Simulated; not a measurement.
# 1T-BiTeI bilayer (AA) in a perpendicular field, part 2 of 3

Wanted: the out-of-plane response of the 1T-BiTeI bilayer (AA). A positive field points along +c.

Plane-wave DFT, PBE-D3(BJ), built-in PAW (the session's first sound run).

So far. Step 2 (Relaxation): The lattice constant a goes from 4.377 to 4.343 Å.

### 3. Single point, field 0

A sawtooth potential applies the field, turning back in the middle of the vacuum. With the dipole correction the typed value is the field outside the slab. The induced dipole is small, so the SCF threshold is tight.

The cell differs from the one that the last finished run ended in (c 43.303 → 28.692 Å).

Contents of input.yaml:

```yaml
crystal:
  lattice:
    - [4.3425180109, 0.0, 0.0]
    - [-2.1712590055, 3.7607309138, 0.0]
    - [0.0, 0.0, 28.6921153473]
  atoms:
    - { symbol: I, position: [0.6666666667, 0.3333333333, 0.313675025] }
    - { symbol: Bi, position: [0.0, 0.0, 0.3862640214] }
    - { symbol: Te, position: [0.3333333333, 0.6666666667, 0.4465564798] }
    - { symbol: I, position: [0.6666666667, 0.3333333333, 0.5535524342] }
    - { symbol: Bi, position: [0.0, 0.0, 0.6260945253] }
    - { symbol: Te, position: [0.3333333333, 0.6666666667, 0.686324975] }
kpoints:
  mp_grid: { grid: [12, 12, 1] }
  band_path:
    path: [[0, 0, 0], [0.5, 0, 0], [0.33333333, 0.33333333, 0], [0, 0, 0]]
    npoints: 16
hamiltonian:
  xc: pbe
  dispersion: d3bj
scf:
  occupations: { method: fermi_dirac, width: 0.02585 }
  convergence: { dr2_threshold: 1.0e-10 }
efield:
  axis: 3
  dipole_correction: true
  ramp_position: 0.97
  ramp_width: 0.06
  amplitude: 0
output:
  dos: { projected: true, e_range: [-6, 5] }
  bader: true
  write_potential: true
  write_density: true
  volumetric_format: npy
  elf: true
```

The run is started by

```sh
> dft run input.yaml --threads 4 --pin off --max-ram 6144MiB --backend cpu --events-out ev --progress --plain --runs-dir out
```

Numbers of over 12 decimals in the logs are rounded to 6 here.

The program printed:

```text
[...]
Crystal: 6 atoms, lattice volume = 468.572 Å³
Basis set: ecut = 420 eV, 9233 PW (Γ)
Bands: 58, of which v1, the nominal top of the filled ones, is band 48 counted from 1 (47 counted from 0)
Symmetry: 6 space group operations
[...]
k-points: 19 of 144 (time reversal used)
[...]
SCF iter   1: F=—  HF=-53782.970208 eV  |F-HF|=—  |Δ(HF+E_count)|=         —  Δρ=1.46e-3  dr2=9.18e-2  ethr=1.77e-3  p=0.110 e·Å  D=4.27e-2 V/Å  ΔV_dip=-1.22 eV  dr2_dipole=4.76e-2  V_vac-E_F(+/−)=4.22/5.45 eV  ⟨swp⟩=12.6  Hψ=5772  notcnv=0  defer=9
efield: sawtooth ramp at fractional position 0.9700 (set: `efield.ramp_position`, or a place that a band, a saddle search or an elastic batch's reference lends), width 0.0600; the density the first Hamiltonian is built on has a dipole p = 0.110 e·Å; the dipole correction subtracts the counter field D = 4.27e-2 V/Å, which shifts the + side's vacuum level by -1.22 eV against the − side's; the planar-averaged density in the ramp window peaks in size at 2.8e-6 e/Å³
[...]
SCF iter   2: F=—  HF=-53783.002307 eV  |F-HF|=—  |Δ(HF+E_count)|=   3.21e-2  Δρ=2.40e-3  dr2=3.46e-1  ethr=9.57e-5  p=0.001 e·Å  D=3.75e-4 V/Å  ΔV_dip=-0.01 eV  dr2_dipole=2.03e-1  V_vac-E_F(+/−)=4.86/4.87 eV  ⟨swp⟩=4.9  Hψ=2365  notcnv=0  defer=66
[...]
SCF iter  14: F=-53782.963248 eV  HF=-53782.963248 eV  |F-HF|=7.28e-11  |Δ(HF+E_count)|=  2.91e-11  Δρ=3.26e-8  dr2=3.88e-11  ethr=1.00e-12  p=0.071 e·Å  D=2.73e-2 V/Å  ΔV_dip=-0.78 eV  dr2_dipole=4.65e-12  V_vac-E_F(+/−)=4.44/5.22 eV  ⟨swp⟩=13.6  Hψ=3664  notcnv=0
SCF 1 converged in 14 iterations: F = -53782.963248 eV  dr2 = 3.88e-11
[...]
NSCF: frozen V_eff on 49 k-points
efield: sawtooth ramp at fractional position 0.9700 (kept from the solve that this one continues, or follows in the run), width 0.0600; the density the first Hamiltonian is built on has a dipole p = 0.071 e·Å; the dipole correction subtracts the counter field D = 2.73e-2 V/Å, which shifts the + side's vacuum level by -0.78 eV against the − side's; the planar-averaged density in the ramp window peaks in size at 2.5e-6 e/Å³
WARN: The output density's exchange-correlation potential varies sharply where the density is thin. Do not read a vacuum level from v_tot or v_xc, or from such a field of the output density. On a cell that repeats whose density bears no net charge and no dipole along the vacuum's axis use v_es (v_loc + v_h of the components); under efield.dipole_correction with no amplitude use v_es + v_field, which holds any externa [...]
SCF converged after 14 iterations
Free energy (F): -53782.963248 eV
[...]
Internal energy: -53782.963248 eV  (E = F + TS)
E sigma→0 (E₀):  -53782.963248 eV
Fermi energy:    1.269139 eV
Dipole field:    D = 0.027281 V/Å  (p = 0.070644 e·Å, saw-weighted, corrected)
Work function:   Φ+ = 4.4369 eV   Φ− = 5.2197 eV
Levels:          The Fermi level and band energies are counted from a zero that moves with the ramp; work functions are not
[...]
--- Band table (eV; the first three rows and the last of 19) ---
  k-point 0: bands = [... 44 lower, -0.2569, 0.1647, 0.1647, 0.4397, 1.8569, 2.2462, 2.4145, 2.4145, ... 6 higher]
  k-point 1: bands = [... 44 lower, -0.2165, 0.1161, 0.1632, 0.6065, 2.0392, 2.4192, 2.5244, 2.5822, ... 6 higher]
  k-point 2: bands = [... 44 lower, -0.3065, 0.0921, 0.1214, 0.5505, 2.1682, 2.6955, 2.7759, 3.0047, ... 6 higher]
  k-point 18: bands = [... 44 lower, -0.5845, -0.5494, -0.4104, 0.0513, 2.7919, 3.3167, 3.6718, 3.7112, ... 6 higher]
--- Bader charges: 6 sites ---
  site symbol  charge [e]  shift [e]
     0      I     -0.4165     0.0000
     1     Bi      0.8482     0.0000
     2     Te     -0.4220     0.0000
     3      I     -0.4164     0.0000
     4     Bi      0.8453     0.0000
     5     Te     -0.4386     0.0000
  estimated error of the sums over rays = 2.8e-4 e
```

The job ended after 52 s (4 threads of Arm Neoverse V1, shared host; peak memory 1.4 GiB).

This step gave:

| Item | Value |
| --- | --- |
| gap on the k-mesh | 1.234 eV |
| dipole along the normal | 0.07064 e·Å |
| gap along the path | 1.226 eV |
| smallest direct gap along the path | 1.393 eV |
| step between the vacuum levels | -0.7828 eV |
| ionisation energy, upper face | 5.076 eV |
| electron affinity, upper face | 3.849 eV |
| ionisation energy, lower face | 5.858 eV |
| gap, the smaller of path and mesh | 1.226 eV |

Running mean over a fixed 2.5 Å (it still follows the layers) of the planar mean; the ramp of the sawtooth is left out. The electron's electrostatic potential energy less the Fermi level by z:

z (Å), electron's electrostatic potential energy less the Fermi level (eV) and a bar from the least value:
```
        4       5.22 ##############################
        5       5.22 ##############################
        6       5.18 ##############################
        7       4.49 ############################
        8       2.26 ######################
        9      -0.08 ################
       10      -3.68 ######
       11      -5.58 #
       12      -4.47 ####
       13      -0.19 ################
       14       1.61 ####################
       15       1.03 ###################
       16      -0.86 ##############
       17      -4.58 ####
       18      -6.05 
       19      -4.45 ####
       20      -0.10 ################
       21       2.37 ######################
       22       4.09 ###########################
       23       4.42 ############################
       24       4.44 ############################
       25       4.44 ############################
```

The density of states has structure finer than the step of the table below, so its rows give means over 0.25 eV, whole bins alone (the curve runs from -6 to 2.57 eV). Peaks (eV: height): -2.610: 12.0, -1.970: 12.9, -1.530: 12.3, -1.180: 13.1, 1.530: 12.0, 1.750: 21.8, 2.080: 13.0.

Density of states against energy, zero at the Fermi level of the run, which the smearing sets inside the gap; means over each step:

energy (eV), density of states (states/eV a cell) and a bar:
```
    -5.25        0.0 
    -5.00        1.1 ####
    -4.75        2.6 ########
    -4.50        3.3 ##########
    -4.25        5.0 ###############
    -4.00        4.7 ##############
    -3.75        5.6 #################
    -3.50        5.9 ##################
    -3.25        6.2 ###################
    -3.00        5.1 ################
    -2.75        5.5 #################
    -2.50        6.5 ####################
    -2.25        5.9 ##################
    -2.00        7.8 ########################
    -1.75        8.6 ##########################
    -1.50        8.7 ###########################
    -1.25        7.4 #######################
    -1.00        3.2 ##########
    -0.75        1.8 ######
    -0.50        0.0 
    -0.25        0.0 
     0.00        0.0 
     0.25        0.0 
     0.50        0.0 
     0.75        0.4 #
     1.00        1.5 #####
     1.25        4.4 ##############
     1.50        5.7 #################
     1.75        8.2 #########################
     2.00        9.7 ##############################
     2.25        5.8 ##################
```

Projected DOS per atom over height of the atomic layer and energy from the Fermi level. Layers: I Bi Te I Bi Te from below.

Ten even steps from '0' (0.00 states/eV) to '9' (2.70 states/eV), each cell a mean:
```
195132
173296
152173
010162
000010
000000
000000
000000
103000
617203
917516
715717
412615
422615
533322
432532
232532
232332
000232
000110
000000
000000
```
Columns: height of the atomic layer (Å) from 9 to 19.7 (not evenly spaced); rows upwards: energy from the Fermi level (eV) from -5.96 to 2.5.

The electronic bands at the labelled points (eV, zero at the Fermi level of the run, which the smearing sets inside the gap):

```csv
point,band 45,band 46,band 47,band 48,band 49,band 50,band 51,band 52
Γ,-1.53,-1.10,-1.10,-0.83,0.59,0.98,1.15,1.15
halfway,-1.65,-1.51,-1.23,-0.99,1.03,1.66,1.75,2.05
M,-1.94,-1.90,-1.43,-1.36,1.14,1.75,1.88,1.98
halfway,-1.97,-1.81,-1.54,-1.19,1.66,1.77,2.03,2.41
K,-1.85,-1.82,-1.68,-1.22,1.52,2.05,2.40,2.44
halfway,-1.81,-1.42,-1.28,-0.84,1.33,1.62,1.99,2.02
Γ,-1.53,-1.10,-1.10,-0.83,0.59,0.98,1.15,1.15
```

Electrostatic potential energy in the ca plane at fractional y = 0.000, with atoms of Bi within 0.2 Å of it. With pseudopotentials it is smooth inside the atoms' cores, unlike the true potential.

Ten even steps from '0' (-71 eV) to '9' (6 eV), each cell a mean:
```
99999999999999999720005899999999999861001689
99999999999999999863257999999999999985225899
99999999999999999987788999999999999998778999
99999999999999999999999999999999999999999999
99999999999999999999999999999999999999999999
99999999999999999999999999999999999999999998
99999999999999999999999999999999999999999999
99999999999999999998899999999999999999889999
99999999999999999876578999999999999987567899
99999999999999999740026899999999999872003799
99999999999999998610005899999999999850001689
```
Columns run along c (16.0 Å, from fractional 0.14 to 0.70 of the cell; values clipped at the 3rd and 97th percentile), rows up along a (4.3 Å). Atoms in or near the plane, at fractional coordinates: Bi at (0.39, 0.00), Bi at (0.63, 0.00).

Valence density in the ca plane at fractional y = 0.000, with atoms of Bi within 0.2 Å of it. It is the smooth field of the valence electrons, not physical close to the nuclei.

Ten steps, logarithmic in the rise over the least value, from '0' (0.0 e/Å³) to '9' (7.3 e/Å³), each cell a mean:
```
00000000000000012579986311000000001358998521
00000000000000112357764211000000011246776421
00000000000011112234433221100001111223443222
00000000000112222222222222211012222222222222
00000000000123332111112233211112333211112233
00000000000123332111112333211112333211112233
00000000000122322111122232211112232211112223
00000000000012222223332222110011222222332222
00000000000001112345653221100000111234654321
00000000000000012478975311000000011257887421
00000000000000012589996310000000001368998521
```
Columns run along c (16.0 Å, from fractional 0.14 to 0.70 of the cell), rows up along a (4.3 Å). Atoms in or near the plane, at fractional coordinates: Bi at (0.39, 0.00), Bi at (0.63, 0.00).

ELF in the ca plane at fractional y = 0.000, with atoms of Bi within 0.2 Å of it. It is the smooth field of the valence electrons, not physical close to the nuclei.

Values, 6 rows by 16 columns, each cell a mean:
```
0.00 0.00 0.00 0.01 0.05 0.12 0.39 0.28 0.29 0.09 0.02 0.05 0.16 0.38 0.30 0.25
0.00 0.00 0.01 0.11 0.42 0.44 0.28 0.35 0.42 0.41 0.08 0.38 0.39 0.30 0.35 0.44
0.00 0.00 0.02 0.28 0.71 0.72 0.30 0.20 0.58 0.62 0.17 0.64 0.69 0.21 0.27 0.61
0.00 0.00 0.02 0.25 0.67 0.69 0.27 0.23 0.56 0.60 0.15 0.61 0.65 0.21 0.28 0.60
0.00 0.00 0.00 0.06 0.29 0.31 0.32 0.39 0.36 0.30 0.06 0.26 0.28 0.35 0.38 0.36
0.00 0.00 0.00 0.00 0.02 0.11 0.38 0.23 0.30 0.06 0.01 0.02 0.17 0.35 0.27 0.25
```
Columns run along c (16.0 Å, from fractional 0.14 to 0.70 of the cell), rows up along a (4.3 Å). Atoms in or near the plane, at fractional coordinates: Bi at (0.39, 0.00), Bi at (0.63, 0.00).

The gap is 1.23 eV, with the valence edge 5.08 eV and the conduction edge 3.85 eV under the upper vacuum level. Spin-orbit coupling, left out in this run, matters for the bands of elements this heavy.

### 4. Single point, field 0.1 V/Å

input.yaml: that of step 3 with these lines changed.

```diff
@@ -28,6 +28,4 @@
   ramp_width: 0.06
-  amplitude: 0
+  amplitude: 0.1
 output:
-  dos: { projected: true, e_range: [-6, 5] }
-  bader: true
   write_potential: true
@@ -35,2 +33 @@
   volumetric_format: npy
-  elf: true
```

The program printed:

```text
[...]
Crystal: 6 atoms, lattice volume = 468.572 Å³
Basis set: ecut = 420 eV, 9233 PW (Γ)
Bands: 58, of which v1, the nominal top of the filled ones, is band 48 counted from 1 (47 counted from 0)
Symmetry: 6 space group operations
[...]
k-points: 19 of 144 (time reversal used)
[...]
k-point 0: bands = [... 44 lower, -0.2160, 0.1328, 0.1328, 0.4320, 1.8849, 2.2205, 2.4558, 2.4558, ... 6 higher]
  k-point 1: bands = [... 44 lower, -0.2224, 0.1298, 0.1309, 0.5910, 2.0767, 2.4186, 2.5655, 2.5901, ... 6 higher]
  k-point 2: bands = [... 44 lower, -0.3032, 0.0890, 0.1284, 0.5252, 2.2008, 2.6815, 2.8165, 3.0348, ... 6 higher]
  k-point 18: bands = [... 44 lower, -0.5743, -0.5571, -0.4234, 0.0293, 2.8207, 3.3423, 3.6573, 3.7413, ... 6 higher]
[key lines of the parts left out:]
SCF converged after 15 iterations
Free energy (F): -53782.975835 eV
Fermi energy:    1.272379 eV
Dipole field:    D = 0.069931 V/Å  (p = 0.181085 e·Å, saw-weighted, corrected)
```

The job ended after 44 s (4 threads; peak memory 1.3 GiB).

The dipole is 0.181 e·Å, 0.110 e·Å from its value without field, and the gap 1.274 eV.

### 5. Atoms held, field -0.1 V/Å

input.yaml: that of step 4 with these lines changed.

```diff
@@ -28,3 +28,3 @@
   ramp_width: 0.06
-  amplitude: 0.1
+  amplitude: -0.1
 output:
```

The program printed:

```text
[...]
Crystal: 6 atoms, lattice volume = 468.572 Å³
Basis set: ecut = 420 eV, 9233 PW (Γ)
Bands: 58, of which v1, the nominal top of the filled ones, is band 48 counted from 1 (47 counted from 0)
Symmetry: 6 space group operations
[...]
k-points: 19 of 144 (time reversal used)
[...]
k-point 0: bands = [... 44 lower, -0.2975, 0.1959, 0.1959, 0.4473, 1.8259, 2.2736, 2.3721, 2.3721, ... 6 higher]
  k-point 1: bands = [... 44 lower, -0.2168, 0.1074, 0.1951, 0.6228, 1.9998, 2.4058, 2.4820, 2.5861, ... 6 higher]
  k-point 2: bands = [... 44 lower, -0.2976, 0.0563, 0.1537, 0.5757, 2.1326, 2.7071, 2.7338, 2.9759, ... 6 higher]
  k-point 18: bands = [... 44 lower, -0.6149, -0.5232, -0.3955, 0.0747, 2.7602, 3.2871, 3.6776, 3.6877, ... 6 higher]
[key lines of the parts left out:]
SCF converged after 16 iterations
Free energy (F): -53782.961711 eV
Fermi energy:    1.264764 eV
Dipole field:    D = -0.015416 V/Å  (p = -0.039921 e·Å, saw-weighted, corrected)
```

Run time: 44 s. Hardware: 4 threads; peak memory 1.3 GiB.

The dipole is -0.0399 e·Å, -0.111 e·Å from its value without field, and the gap 1.175 eV.

### 6. Atoms held, field 0.5 V/Å

input.yaml: that of step 5 with these lines changed.

```diff
@@ -28,3 +28,3 @@
   ramp_width: 0.06
-  amplitude: -0.1
+  amplitude: 0.5
 output:
```

The program printed:

```text
[...]
Crystal: 6 atoms, lattice volume = 468.572 Å³
Basis set: ecut = 420 eV, 9233 PW (Γ)
Bands: 58, of which v1, the nominal top of the filled ones, is band 48 counted from 1 (47 counted from 0)
Symmetry: 6 space group operations
[...]
k-points: 19 of 144 (time reversal used)
[...]
k-point 0: bands = [... 44 lower, -0.0828, 0.0241, 0.0241, 0.4089, 1.9217, 2.1779, 2.5770, 2.5770, ... 6 higher]
  k-point 1: bands = [... 44 lower, -0.1078, 0.0218, 0.2024, 0.5501, 2.1761, 2.3701, 2.6377, 2.6853, ... 6 higher]
  k-point 2: bands = [... 44 lower, -0.1930, -0.0165, 0.2484, 0.4468, 2.2763, 2.6451, 2.9305, 3.0983, ... 6 higher]
  k-point 18: bands = [... 44 lower, -0.6493, -0.4959, -0.4462, -0.0261, 2.8959, 3.3928, 3.6219, 3.8087, ... 6 higher]
[key lines of the parts left out:]
SCF converged after 17 iterations
Free energy (F): -53783.136521 eV
Fermi energy:    1.261616 eV
Dipole field:    D = 0.240307 V/Å  (p = 0.622272 e·Å, saw-weighted, corrected)
```

The job ended after 47 s (4 threads; peak memory 1.3 GiB).

The dipole is 0.622 e·Å, 0.552 e·Å from its value without field, and the gap 1.371 eV.

### 7. Atoms held, field -0.3 V/Å

input.yaml: that of step 6 with these lines changed.

```diff
@@ -28,4 +28,6 @@
   ramp_width: 0.06
-  amplitude: 0.5
+  amplitude: -0.3
 output:
+  dos: { projected: true, e_range: [-6, 5] }
+  bader: true
   write_potential: true
@@ -33 +35,2 @@
   volumetric_format: npy
+  elf: true
```

The program printed:

```text
[...]
Crystal: 6 atoms, lattice volume = 468.572 Å³
Basis set: ecut = 420 eV, 9233 PW (Γ)
Bands: 58, of which v1, the nominal top of the filled ones, is band 48 counted from 1 (47 counted from 0)
Symmetry: 6 space group operations
[...]
k-points: 19 of 144 (time reversal used)
[...]
k-point 18: bands = [... 44 lower, -0.6824, -0.4691, -0.3624, 0.1232, 2.6895, 3.2179, 3.6028, 3.7214, ... 6 higher]
--- Bader charges: 6 sites ---
  site symbol  charge [e]  shift [e]
     0      I     -0.3956     0.0000
     1     Bi      0.8546     0.0000
     2     Te     -0.4367     0.0000
     3      I     -0.4065     0.0000
     4     Bi      0.8495     0.0000
     5     Te     -0.4653     0.0000
  estimated error of the sums over rays = 3.0e-4 e
[key lines of the parts left out:]
SCF converged after 17 iterations
Free energy (F): -53782.991848 eV
Fermi energy:    1.253447 eV
Dipole field:    D = -0.101014 V/Å  (p = -0.261574 e·Å, saw-weighted, corrected)
```

It took 57 s on 4 threads; peak memory 1.4 GiB.

The dipole is -0.262 e·Å, -0.332 e·Å from its value without field, and the gap 1.063 eV.

### 8. Response, atoms held

This step: plane-wave DFT, PBE-D3(BJ), built-in PAW; response to a field along the normal, atoms held.

The dipoles give the slope, and the difference of two potentials shows where the field is screened.

This step gave:

```yaml
equivalent_conductor_thickness_p_eps_0ae: 12.24 Å
distance_between_the_outer_atoms: 10.69 Å
```

Table of dipole of the cell by applied field:

```csv
applied field (V/Å),dipole of the cell (e·Å)
-0.300,-0.262
-0.100,-0.0399
0.000,0.0706
0.100,0.181
0.500,0.622
```

Local field over the applied field, running mean. From the potentials at -0.1 and 0.1 V/Å; running mean over 2.5 Å. Local field over applied field against z:

z (Å), local field over applied field and a bar:
```
        5      0.996 ##############################
        6      0.962 #############################
        7      0.789 ########################
        8      0.456 #############
        9      0.157 ####
       10      0.056 #
       11      0.031 
       12      0.027 
       13      0.113 ###
       14      0.230 ######
       15      0.213 ######
       16      0.097 ##
       17      0.042 #
       18      0.022 
       19      0.033 
       20      0.196 #####
       21      0.530 ################
       22      0.840 #########################
       23      0.972 #############################
       24      0.996 ##############################
```

Electrons, planar mean, per unit field. The induced electron density by z:

```csv
z (Å),induced electron density (e/Å³ per V/Å)
4.5,5.4e-6
5.0,1.8e-5
5.5,5.8e-5
6.0,1.8e-4
6.5,5.0e-4
7.0,0.00127
7.5,0.00264
8.0,0.00332
8.5,0.00168
9.0,8.3e-4
9.5,2.1e-4
10.0,-3.1e-4
10.5,-1.5e-4
11.0,4.0e-4
11.5,5.7e-4
12.0,-1.4e-4
12.5,-3.6e-4
13.0,-0.00103
13.5,-0.00140
14.0,-0.00127
14.5,5.1e-4
15.0,0.00163
15.5,0.00112
16.0,3.5e-4
16.5,7.1e-5
17.0,-2.7e-4
17.5,-6.0e-5
18.0,5.5e-4
18.5,4.1e-4
19.0,-4.5e-4
19.5,-5.6e-4
20.0,-0.00130
20.5,-0.00254
21.0,-0.00314
21.5,-0.00195
22.0,-8.9e-4
22.5,-3.6e-4
23.0,-1.3e-4
23.5,-4.8e-5
24.0,-1.6e-5
24.5,-5.2e-6
```

The smaller of the gaps on the path and on the k-mesh, counted as 0 under 0.03 eV. Gap against applied field:

```csv
applied field (V/Å),gap (eV)
-0.300,1.06
-0.100,1.17
0.000,1.23
0.100,1.27
0.500,1.37
```

By hand: between -0.1 and 0.1 V/Å the dipole changes by 0.2210 e·Å, a slope of 1.105 e·Å²/V. A perfect conductor of thickness t has p = ε₀AEt, so t = 180.95 × 1.105 / 16.331 = 12.24 Å (e/ε₀ = 180.95 V·Å, A in Å²).

The induced dipole is that of a conductor 12.24 Å thick.

(Continued in part 3 of 3.)

[Logs are printed without paths, hosts, clocks, repeated set-up lines and the standing remarks that a program may print on its own settings, such as how far it seeks lower states.]

[Hosts, paths, dates, database ids (printed as entryN), source tags and the programs' standing remarks are cut or masked in the printed files.]

[Maps of the electrostatic potential energy from the program leave out the sawtooth potential of an applied field or a dipole correction, so their vacuum need not be flat; planar profiles and work functions include it.]

[The density of states shown here was stored with 400 of the rows of the run's finer table, so its peaks can read low, often by over a quarter, or be missed, and its means over a window can be off by a tenth or more.]
